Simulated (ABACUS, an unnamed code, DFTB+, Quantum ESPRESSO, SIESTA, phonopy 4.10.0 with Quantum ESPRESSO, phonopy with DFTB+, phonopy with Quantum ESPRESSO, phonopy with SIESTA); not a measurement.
**K3SeI (Pm-3m): zone-centre modes from displaced atoms**

Wanted: relaxed cell and Γ modes of K3SeI (Pm-3m), from more than one program.

Calculated with Quantum ESPRESSO 7.5; DFT PBEsol, scalar-relativistic, plane waves, PseudoDojo norm-conserving pseudopotentials (first level).

The structure was built from a prototype and need not be the compound's stable phase.

## 1. The starting structure

It takes space group Pm-3m (No. 221, cubic). Conventional cell: a = 6.384 Å, b = 6.384 Å, c = 6.384 Å, α = 90.00°, β = 90.00°, γ = 90.00°. Nearest to I lie 12 K at 4.51 Å. Nearest to Se lie 6 K at 3.19 Å. Nearest to K lie 2 Se at 3.19 Å and 8 K at 4.51 Å and 4 I at 4.51 Å. Farther neighbours and most contacts between anions are not listed.

## 2. A probe with smearing

A cheap run with smearing and empty bands tells whether the crystal has a gap, which sets the smearing width and the k meshes later on.

This step: DFT PBEsol, scalar-relativistic, plane waves, PAW; PAW set soft_1 (unnamed code).

Input file input.yaml:

```yaml
crystal:
  lattice:
    - [6.384, 0.0, 0.0]
    - [0.0, 6.384, 0.0]
    - [0.0, 0.0, 6.384]
  atoms:
    - { symbol: I, position: [0.0, 0.0, 0.0] }
    - { symbol: Se, position: [0.5, 0.5, 0.5] }
    - { symbol: K, position: [0.5, 0.5, 0.0] }
    - { symbol: K, position: [0.5, 0.0, 0.5] }
    - { symbol: K, position: [0.0, 0.5, 0.5] }
kpoints:
  mp_grid: { grid: [4, 4, 4] }
hamiltonian:
  xc: pbesol
  pseudopotentials: { kind: paw, paw: { folder: soft_1 }, xc_functional: pbe }
scf:
  occupations: { method: gaussian, width: 0.1 }
output:
  forces: true
  stress: true
  eigenvalues: true
```

On the command line:

```bash
> dft run input.yaml --threads 2 --pin off --max-ram 5120MiB --backend cpu --events-out ev --progress --plain --runs-dir out
```

Numbers of over 12 decimals in the logs are rounded to 6 here.

Output:

```text
Engine: dft, x86_64-unknown-linux-gnu
Pseudopotentials: kind: paw
Pseudopotential: I, paw, valence charge 17, recommended cutoff 420 eV (normal), soft_1/I.paw
Pseudopotential: Se, paw, valence charge 16, recommended cutoff 420 eV (normal), soft_1/Se.paw
Pseudopotential: K, paw, valence charge 9, recommended cutoff 420 eV (normal), soft_1/K.paw
Functional definition: PBEsol
  exchange = pbesol_x
  correlation = pbesol_c
Crystal: 5 atoms, lattice volume = 260.183 Å³
Basis set: ecut = 420 eV, 5041 PW (Γ), exchange–correlation on 90×90×90 points (8 copies of the dense FFT grid, shifted against one another)
Bands: 36, of which v1, the nominal top of the filled ones, is band 30 counted from 1 (29 counted from 0)
Symmetry: 48 space group operations
Space group: Pm-3m (ITA 221), of the structure as read, at distance tolerance 6.4e-5 Å
k-points: 10 of 64
[...]
--- Forces (eV/Å), atoms counted from 1 ---
  atom   1  I     -0.00000000    -0.00000000    -0.00000000
  atom   2  Se     0.00000000     0.00000000    -0.00000000
  atom   3  K      0.00000000    -0.00000000     0.00000000
  atom   4  K      0.00000000    -0.00000000    -0.00000000
  atom   5  K      0.00000000     0.00000000    -0.00000000
  max |Σ_I F_I| component: 4.62e-29 eV/Å
--- Stress (GPa, compression-positive) ---
       -1.087185       0.000000       0.000000
        0.000000      -1.087185       0.000000
        0.000000       0.000000      -1.087185
  P = ⅓ Tr σ = -1.0872 GPa (-10.872 kbar)
--- Band table (eV; the first three rows and the last of 10) ---
  k-point 0: bands = [... 26 lower, 0.1579, 1.5831, 1.5831, 1.5831, 3.2361, 5.1870, 5.1870, 6.1756, ... 1 higher]
  k-point 1: bands = [... 26 lower, 0.1644, 1.2353, 1.5413, 1.5413, 3.7604, 5.3786, 5.4345, 6.3346, ... 1 higher]
  k-point 2: bands = [... 26 lower, 0.1712, 0.9561, 1.5004, 1.5004, 4.6184, 4.9667, 5.8323, 6.5964, ... 1 higher]
  k-point 9: bands = [... 26 lower, 0.0556, 0.9122, 0.9122, 0.9122, 5.8528, 5.8528, 5.8528, 6.1908, ... 1 higher]
[key lines of the parts left out:]
SCF converged after 11 iterations
Free energy (F): -17410.213322 eV
Fermi energy:    2.412908 eV
```

Elapsed: 2.7 s, on 2 threads of Intel Xeon Platinum 8375C at 2.90GHz (Ice Lake), shared host; peak memory 0.57 GiB.

Numbers from this step:

```
pressure          : -1.087 GPa
gap on the k-mesh : 1.653 eV
volume per atom   : 52.04 Å³
```

A gap of 1.7 eV opens on this mesh, so the crystal is taken as an insulator; the start stands at -1.1 GPa.

## 3. The level's own cell, ABACUS PBEsol

A level has its own equilibrium cell, which is sought here; levels that aren't relaxed below take the first one's cell. Plane waves with PseudoDojo NC potentials: the basis doesn't move with the atoms and converges with the cutoff.

This step: DFT PBEsol, scalar-relativistic, plane waves, PseudoDojo norm-conserving pseudopotentials (ABACUS 3.10.1).

Input file relax.py:

```python
import os
import numpy as np
from ase.io import read, write
import re
import subprocess
from ase.calculators.calculator import Calculator, all_changes
from ase.data import atomic_masses, atomic_numbers
from ase.units import Bohr, GPa
from ase.constraints import FixSymmetry
from ase.optimize import BFGS
from ase.filters import FrechetCellFilter

INPUT = """INPUT_PARAMETERS
calculation scf
basis_type pw
dft_functional pbesol
ecutwfc 90.0
pseudo_dir ../pseudo
smearing_method gauss
smearing_sigma 0.002
scf_thr 1e-10
scf_nmax 200
mixing_type broyden
mixing_beta 0.5
symmetry 1
cal_force 1
cal_stress 1
"""
KPT = "K_POINTS\n0\nGamma\n4 4 4 0 0 0\n"


class Abacus(Calculator):
    implemented_properties = ['energy', 'free_energy', 'forces', 'stress']

    def calculate(self, atoms=None, properties=None, system_changes=all_changes):
        super().calculate(atoms, properties, system_changes)
        a, d = self.atoms, self.directory
        elements = list(dict.fromkeys(a.symbols))
        stru = 'ATOMIC_SPECIES\n' + ''.join(f'{e} {atomic_masses[atomic_numbers[e]]:.4f} {e}.upf\n' for e in elements)
        stru += f'\nLATTICE_CONSTANT\n{1 / Bohr:.10f}\n\nLATTICE_VECTORS\n' + ''.join('%.10f %.10f %.10f\n' % tuple(v) for v in a.cell)
        stru += '\nATOMIC_POSITIONS\nDirect\n'
        for e in elements:
            x = a.get_scaled_positions(wrap=False)[a.symbols == e]
            stru += f'\n{e}\n0.0\n{len(x)}\n' + ''.join('%.10f %.10f %.10f 1 1 1\n' % tuple(v) for v in x)
        os.makedirs(d, exist_ok=True)
        for name, text in (('INPUT', INPUT), ('KPT', KPT), ('STRU', stru)):
            open(f'{d}/{name}', 'w').write(text)
        subprocess.run('abacus > abacus.out', shell=True, cwd=d, check=True)
        log = open(f'{d}/OUT.ABACUS/running_scf.log').read()
        if 'convergence has not been achieved' in log:
            raise RuntimeError('SCF not converged')
        rows = lambda head, n, k: np.array([l.split()[-3:] for l in log.split(head)[-1].split('\n') if len(l.split()) == k and re.search(r'\d\.\d', l)][:n], float)
        self.results['energy'] = self.results['free_energy'] = float(re.findall(r'!FINAL_ETOT_IS\s+(\S+)', log)[-1])
        self.results['forces'] = rows('TOTAL-FORCE (eV/Angstrom)', len(a), 4)
        if 'TOTAL-STRESS' in log:
            self.results['stress'] = -rows('TOTAL-STRESS (KBAR)', 3, 3).flat[[0, 4, 8, 5, 2, 1]] * 0.1 * GPa


def calculator(label):
    return Abacus(directory=label)

atoms = read('POSCAR')
atoms.set_constraint(FixSymmetry(atoms, symprec=1e-3))
atoms.calc = calculator('relax')
opt = BFGS(FrechetCellFilter(atoms), trajectory='relax.traj')
if not opt.run(fmax=0.002, steps=80):
    raise RuntimeError('relaxation not converged')
print('cell', atoms.cell.cellpar().round(4), 'volume per atom', round(atoms.get_volume() / len(atoms), 4))
```

Input file POSCAR:

```
I  Se K 
 1.0000000000000000
     6.3840000000000003    0.0000000000000000    0.0000000000000000
     0.0000000000000000    6.3840000000000003    0.0000000000000000
     0.0000000000000000    0.0000000000000000    6.3840000000000003
 I   Se  K  
   1   1   3
Direct
  0.0000000000000000  0.0000000000000000  0.0000000000000000
  0.5000000000000000  0.5000000000000000  0.5000000000000000
  0.5000000000000000  0.5000000000000000  0.0000000000000000
  0.5000000000000000  0.0000000000000000  0.5000000000000000
  0.0000000000000000  0.5000000000000000  0.5000000000000000
```

On the command line:

```bash
> OMP_NUM_THREADS=2 python relax.py
```

Output:

```text
Info: Local MPI proc number: 1,OpenMP thread number: 2,Total thread number: 2,Local thread limit: 128
```

The run was cut off at its time limit.

The time allotted to this level ran out, so this level gives no phonons.

## 4. The level's own cell, Quantum ESPRESSO PBEsol

A level has its own equilibrium cell, which is sought here; levels that aren't relaxed below take the first one's cell. Plane waves with PseudoDojo NC potentials: the basis doesn't move with the atoms and converges with the cutoff.

This step: DFT PBEsol, scalar-relativistic, plane waves, PseudoDojo norm-conserving pseudopotentials (Quantum ESPRESSO 7.5).

Input file relax.py:

```python
import os
import numpy as np
from ase.io import read, write
from ase.calculators.espresso import Espresso, EspressoProfile
from ase.constraints import FixSymmetry
from ase.optimize import BFGS
from ase.filters import FrechetCellFilter

def calculator(label):
    return Espresso(profile=EspressoProfile(command='mpirun -n 2 pw.x -nk 2', pseudo_dir=os.path.abspath('pseudo')), directory=label,
                    pseudopotentials={'I': 'I.upf', 'Se': 'Se.upf', 'K': 'K.upf'}, kpts=(4, 4, 4),
                    input_data=dict(ecutwfc=90.0, ecutrho=360.0, occupations='smearing', smearing='gaussian', degauss=0.002, conv_thr=1e-10,
                                    mixing_beta=0.7, electron_maxstep=200, tprnfor=True, tstress=True))

atoms = read('POSCAR')
atoms.set_constraint(FixSymmetry(atoms, symprec=1e-3))
atoms.calc = calculator('relax')
opt = BFGS(FrechetCellFilter(atoms), trajectory='relax.traj')
if not opt.run(fmax=0.002, steps=80):
    raise RuntimeError('relaxation not converged')
print('cell', atoms.cell.cellpar().round(4), 'volume per atom', round(atoms.get_volume() / len(atoms), 4))
```

POSCAR is that of step 3.

On the command line:

```bash
> python relax.py
```

Output:

```text
[clock times left out]
Step          Energy          fmax
BFGS:    0    -6102.272506        0.355897
BFGS:    1    -6102.277865        0.348335
BFGS:    2    -6102.387266        0.000169
cell [ 6.1274  6.1274  6.1274 90.     90.     90.    ] volume per atom 46.0117
```

Relaxation path:

| step | energy less that of the first step (eV) | volume (Å³) |
| --- | --- | --- |
| 1 | 0.0000 | 260.18 |
| 2 | -0.0054 | 259.39 |
| 3 | -0.1148 | 230.06 |

| conventional cell, symmetrised | before | after | change |
| --- | --- | --- | --- |
| a (Å) | 6.384 | 6.127 | -4.0 % |
| b (Å) | 6.384 | 6.127 | -4.0 % |
| c (Å) | 6.384 | 6.127 | -4.0 % |
| volume (Å³/atom) | 52.04 | 46.01 | -11.6 % |

The relaxed structure:

```cif
data_structure
_symmetry_space_group_name_H-M 'P 1'
_symmetry_Int_Tables_number 1
_cell_length_a 6.1274
_cell_length_b 6.1274
_cell_length_c 6.1274
_cell_angle_alpha 90.000
_cell_angle_beta 90.000
_cell_angle_gamma 90.000
_cell_volume 230.06
loop_
_atom_site_label
_atom_site_type_symbol
_atom_site_fract_x
_atom_site_fract_y
_atom_site_fract_z
_atom_site_occupancy
I1 I 0.00000 0.00000 0.00000 1
Se2 Se 0.50000 0.50000 0.50000 1
K3 K 0.50000 0.50000 0.00000 1
K4 K 0.50000 0.00000 0.50000 1
K5 K 0.00000 0.50000 0.50000 1
```

Numbers from this step:

```
volume per atom : 46.01 Å³
```

The cutoff is raised for this step, since the stress converges more slowly than the forces and a low one would shrink the cell.

## 5. Displaced cells, Quantum ESPRESSO PBEsol (own cell)

At the zone centre all cells move alike, so single atoms of the unit cell are moved, by 0.03 Å along the few directions that symmetry leaves unlike.

Input file forces.py:

```python
import os
import numpy as np
from ase.io import read, write
from ase.calculators.espresso import Espresso, EspressoProfile
from glob import glob

def calculator(label):
    return Espresso(profile=EspressoProfile(command='mpirun -n 2 pw.x -nk 2', pseudo_dir=os.path.abspath('pseudo')), directory=label,
                    pseudopotentials={'I': 'I.upf', 'Se': 'Se.upf', 'K': 'K.upf'}, kpts=(4, 4, 4),
                    input_data=dict(ecutwfc=78.0, ecutrho=312.0, occupations='smearing', smearing='gaussian', degauss=0.002, conv_thr=1e-10,
                                    mixing_beta=0.7, electron_maxstep=200, tprnfor=True, tstress=False))

forces = []
for name in sorted(glob('POSCAR-*')):
    atoms = read(name, format='vasp')
    atoms.calc = calculator(name.replace('POSCAR', 'disp'))
    forces.append(atoms.get_forces())
    print(name, 'energy', round(atoms.get_potential_energy(), 6), 'eV  largest force', round(float(abs(forces[-1]).max()), 5), 'eV/A', flush=True)
np.save('forces.npy', np.array(forces))
```

Input file POSCAR:

```
I  Se K 
 1.0000000000000000
     6.1274459000000014    0.0000000000000000    0.0000000000000000
     0.0000000000000000    6.1274459000000014    0.0000000000000000
     0.0000000000000000    0.0000000000000000    6.1274459000000014
 I   Se  K  
   1   1   3
Direct
  0.0000000000000000  0.0000000000000000  0.0000000000000000
  0.5000000000000000  0.5000000000000000  0.5000000000000000
  0.5000000000000000  0.5000000000000000  0.0000000000000000
  0.5000000000000000  0.0000000000000000  0.5000000000000000
  0.0000000000000000  0.5000000000000000  0.5000000000000000
```

Input file displace.py:

```python
import phonopy
from phonopy.interface.calculator import read_crystal_structure, write_supercells_with_displacements

cell, info = read_crystal_structure('POSCAR', interface_mode='vasp')
ph = phonopy.Phonopy(cell, supercell_matrix=[1, 1, 1], primitive_matrix='P')
ph.generate_displacements(distance=0.03)
write_supercells_with_displacements('vasp', ph.supercell, ph.supercells_with_displacements)
ph.save('phonopy_disp.yaml')
print(len(ph.supercells_with_displacements), 'displaced supercells of', len(ph.supercell), 'atoms')
```

On the command line:

```bash
> python displace.py
> python forces.py
```

Output:

```text
POSCAR-001 energy -6102.38309 eV  largest force 0.00847 eV/A
POSCAR-002 energy -6102.38146 eV  largest force 0.10671 eV/A
POSCAR-003 energy -6102.382128 eV  largest force 0.08782 eV/A
```

The largest force components lie between 0.0085 and 0.11 eV/Å.

## 6. From forces to phonons, Quantum ESPRESSO PBEsol (own cell)

Forces over shifts give the constants, symmetry fills in the rest, and the drift of the forces is removed so that the acoustic modes vanish at Γ.

Input file phonons.py:

```python
import numpy as np
import phonopy

ph = phonopy.load('phonopy_disp.yaml', produce_fc=False, is_nac=False)
f = np.load('forces.npy')
ph.forces = f - f.mean(axis=1, keepdims=True)
ph.produce_force_constants()
ph.symmetrize_force_constants()
ph.run_qpoints([[0, 0, 0]])
print('THz', np.round(ph.qpoints.frequencies[0], 3))
ph.set_irreps([0, 0, 0], degeneracy_tolerance=0.05)
ph.show_irreps()
```

On the command line:

```bash
> python phonons.py
```

Output:

```text
THz [-1.156 -1.156 -1.156 -0.765 -0.765 -0.765 -0.     0.     0.     1.907
  1.907  1.907  5.904  5.904  5.904]

-------------------------------
  Irreducible representations
-------------------------------
q-point: [0. 0. 0.]
Point group: m-3m
Point group at q-point: m-3m

Original rotation matrices:

     1         2         3         4         5         6
 --------  --------  --------  --------  --------  --------
  1  0  0  -1  0  0   0 -1  0   0  1  0  -1  0  0   1  0  0
  0  1  0   0 -1  0   1  0  0  -1  0  0   0 -1  0   0  1  0
  0  0  1   0  0 -1   0  0  1   0  0 -1   0  0  1   0  0 -1

     7         8         9        10        11        12
 --------  --------  --------  --------  --------  --------
  0  1  0   0 -1  0   1  0  0  -1  0  0   0 -1  0   0  1  0
 -1  0  0   1  0  0   0 -1  0   0  1  0  -1  0  0   1  0  0
  0  0  1   0  0 -1   0  0 -1   0  0  1   0  0 -1   0  0  1

    13        14        15        16        17        18
 --------  --------  --------  --------  --------  --------
 -1  0  0   1  0  0   0  1  0   0 -1  0   0  0  1   0  0 -1
  0  1  0   0 -1  0   1  0  0  -1  0  0   1  0  0  -1  0  0
  0  0 -1   0  0  1   0  0 -1   0  0  1   0  1  0   0 -1  0

    19        20        21        22        23        24
 --------  --------  --------  --------  --------  --------
  0  0  1   0  0 -1   0  0  1   0  0 -1   0  0  1   0  0 -1
  0 -1  0   0  1  0  -1  0  0   1  0  0   0  1  0   0 -1  0
  1  0  0  -1  0  0   0 -1  0   0  1  0  -1  0  0   1  0  0

    25        26        27        28        29        30
 --------  --------  --------  --------  --------  --------
  0  0 -1   0  0  1   0  0 -1   0  0  1   0  0 -1   0  0  1
  1  0  0  -1  0  0   0 -1  0   0  1  0  -1  0  0   1  0  0
  0 -1  0   0  1  0  -1  0  0   1  0  0   0  1  0   0 -1  0

    31        32        33        34        35        36
 --------  --------  --------  --------  --------  --------
  0  0 -1   0  0  1   0  1  0   0 -1  0   1  0  0  -1  0  0
[...]
37        38        39        40        41        42
 --------  --------  --------  --------  --------  --------
[...]
43        44        45        46        47        48
 --------  --------  --------  --------  --------  --------
[...]
Transformation matrix:

 1.000  0.000  0.000
 0.000  1.000  0.000
 0.000  0.000  1.000

Rotation matrices after transformation matrix:

     E         i        C4        S4       C4^2       sgh
 --------  --------  --------  --------  --------  --------
[...]
C4        S4       C4^2       sgh       C2        sgd
 --------  --------  --------  --------  --------  --------
[...]
C4^2       sgh       C2        sgd       C3        S6
 --------  --------  --------  --------  --------  --------
[...]
C2        sgd       C3        S6        C4        S4
 --------  --------  --------  --------  --------  --------
[...]
C3        S6        C2        sgd       C3        S6
 --------  --------  --------  --------  --------  --------
[...]
C4        S4        C3        S6        C4        S4
 --------  --------  --------  --------  --------  --------
[...]
0  1  0   0 -1  0   0  0  1   0  0 -1   0  0  1   0  0 -1
  1  0  0  -1  0  0   1  0  0  -1  0  0   0 -1  0   0  1  0

    C3        S6        C2        sgd       C3        S6
 --------  --------  --------  --------  --------  --------
  0 -1  0   0  1  0  -1  0  0   1  0  0   0 -1  0   0  1  0
  0  0  1   0  0 -1   0  0  1   0  0 -1   0  0 -1   0  0  1
 -1  0  0   1  0  0   0  1  0   0 -1  0   1  0  0  -1  0  0

    C2        sgd       C3        S6        C4        S4
 --------  --------  --------  --------  --------  --------
 -1  0  0   1  0  0   0  1  0   0 -1  0   1  0  0  -1  0  0
  0  0 -1   0  0  1   0  0 -1   0  0  1   0  0 -1   0  0  1
  0 -1  0   0  1  0  -1  0  0   1  0  0   0  1  0   0 -1  0

Character table:

  1 (  -1.156): T1u
    ( 3,   0.0) ( 3, 180.0) ( 1,   0.0) ( 1, 180.0) ( 1, 180.0) ( 1,   0.0)
    ( 1,   0.0) ( 1, 180.0) ( 1, 180.0) ( 1,   0.0) ( 1, 180.0) ( 1,   0.0)
    ( 1, 180.0) ( 1,   0.0) ( 1, 180.0) ( 1,   0.0) ( 0,   0.0) ( 0,   0.0)
    ( 1, 180.0) ( 1,   0.0) ( 0,   0.0) ( 0,   0.0) ( 1,   0.0) ( 1, 180.0)
    ( 0,   0.0) ( 0,   0.0) ( 1, 180.0) ( 1,   0.0) ( 0,   0.0) ( 0,   0.0)
    ( 1,   0.0) ( 1, 180.0) ( 0,   0.0) ( 0,   0.0) ( 1,   0.0) ( 1, 180.0)
    ( 0,   0.0) ( 0,   0.0) ( 1, 180.0) ( 1,   0.0) ( 0,   0.0) ( 0,   0.0)
    ( 1, 180.0) ( 1,   0.0) ( 0,   0.0) ( 0,   0.0) ( 1,   0.0) ( 1, 180.0)

  4 (  -0.765): T2u
    ( 3,   0.0) ( 3, 180.0) ( 1, 180.0) ( 1,   0.0) ( 1, 180.0) ( 1,   0.0)
    ( 1, 180.0) ( 1,   0.0) ( 1, 180.0) ( 1,   0.0) ( 1,   0.0) ( 1, 180.0)
    ( 1, 180.0) ( 1,   0.0) ( 1,   0.0) ( 1, 180.0) ( 0,   0.0) ( 0,   0.0)
    ( 1,   0.0) ( 1, 180.0) ( 0,   0.0) ( 0,   0.0) ( 1, 180.0) ( 1,   0.0)
    ( 0,   0.0) ( 0,   0.0) ( 1,   0.0) ( 1, 180.0) ( 0,   0.0) ( 0,   0.0)
    ( 1, 180.0) ( 1,   0.0) ( 0,   0.0) ( 0,   0.0) ( 1, 180.0) ( 1,   0.0)
    ( 0,   0.0) ( 0,   0.0) ( 1,   0.0) ( 1, 180.0) ( 0,   0.0) ( 0,   0.0)
    ( 1,   0.0) ( 1, 180.0) ( 0,   0.0) ( 0,   0.0) ( 1, 180.0) ( 1,   0.0)

  7 (  -0.000): T1u
[...]
10 (   1.907): T1u
[...]
13 (   5.904): T1u
    ( 3,   0.0) ( 3, 180.0) ( 1,   0.0) ( 1, 180.0) ( 1, 180.0) ( 1,   0.0)
    ( 1,   0.0) ( 1, 180.0) ( 1, 180.0) ( 1,   0.0) ( 1, 180.0) ( 1,   0.0)
    ( 1, 180.0) ( 1,   0.0) ( 1, 180.0) ( 1,   0.0) ( 0,   0.0) ( 0,   0.0)
    ( 1, 180.0) ( 1,   0.0) ( 0,   0.0) ( 0,   0.0) ( 1,   0.0) ( 1, 180.0)
    ( 0,   0.0) ( 0,   0.0) ( 1, 180.0) ( 1,   0.0) ( 0,   0.0) ( 0,   0.0)
    ( 1,   0.0) ( 1, 180.0) ( 0,   0.0) ( 0,   0.0) ( 1,   0.0) ( 1, 180.0)
    ( 0,   0.0) ( 0,   0.0) ( 1, 180.0) ( 1,   0.0) ( 0,   0.0) ( 0,   0.0)
    ( 1, 180.0) ( 1,   0.0) ( 0,   0.0) ( 0,   0.0) ( 1,   0.0) ( 1, 180.0)
```

Numbers from this step:

```yaml
highest_optical_zone_centre_mode_no_lo_to_term: 196.9 cm⁻¹
lowest_optical_zone_centre_mode: -38.57 cm⁻¹
```

No LO-TO term; unit eigenvectors of the mass-weighted matrix. Modes at Γ, with each element's share of the kinetic energy (negative means imaginary):

| mode | frequency (cm⁻¹) | symmetry | I % | Se % | K % |
| --- | --- | --- | --- | --- | --- |
| 1 | -38.6 | T1u | 47 | 1 | 52 |
| 2 | -38.6 | T1u | 47 | 1 | 52 |
| 3 | -38.6 | T1u | 47 | 1 | 52 |
| 4 | -25.5 | T2u | 0 | 0 | 100 |
| 5 | -25.5 | T2u | 0 | 0 | 100 |
| 6 | -25.5 | T2u | 0 | 0 | 100 |
| 7 | 0.0 | T1u | 39 | 24 | 36 |
| 8 | 0.0 | T1u | 39 | 24 | 36 |
| 9 | 0.0 | T1u | 39 | 24 | 36 |
| 10 | 63.6 | T1u | 13 | 48 | 38 |
| 11 | 63.6 | T1u | 13 | 48 | 38 |
| 12 | 63.6 | T1u | 13 | 48 | 38 |
| 13 | 196.9 | T1u | 0 | 27 | 73 |
| 14 | 196.9 | T1u | 0 | 27 | 73 |
| 15 | 196.9 | T1u | 0 | 27 | 73 |

Displacements in mode 2 (-38.6 cm⁻¹), the largest set to 1:
```
I1   0.35 -0.18  0.76
Se2 -0.06  0.03 -0.12
K3  -0.46  0.23 -0.22
K4  -0.46  0.05 -1.00
K5  -0.10  0.23 -1.00
```

Displacements in mode 6 (-25.5 cm⁻¹), the largest set to 1:
```
I1   0.00  0.00  0.00
Se2  0.00  0.00  0.00
K3   0.00  0.00  0.00
K4   0.00  0.00  1.00
K5   0.00  0.00 -1.00
```

The lowest optical mode at Γ is imaginary, 39i cm⁻¹.

(Continued in part 2 of 3.)

[Host names and launcher messages were left out of these logs when they were recorded.]

[Logs are printed without paths, hosts, clocks, repeated set-up lines and the standing remarks that a program may print on its own settings, such as how far it seeks lower states.]

[Hosts, paths, dates, database ids (printed as entryN), source tags and the programs' standing remarks are cut or masked in the printed files.]
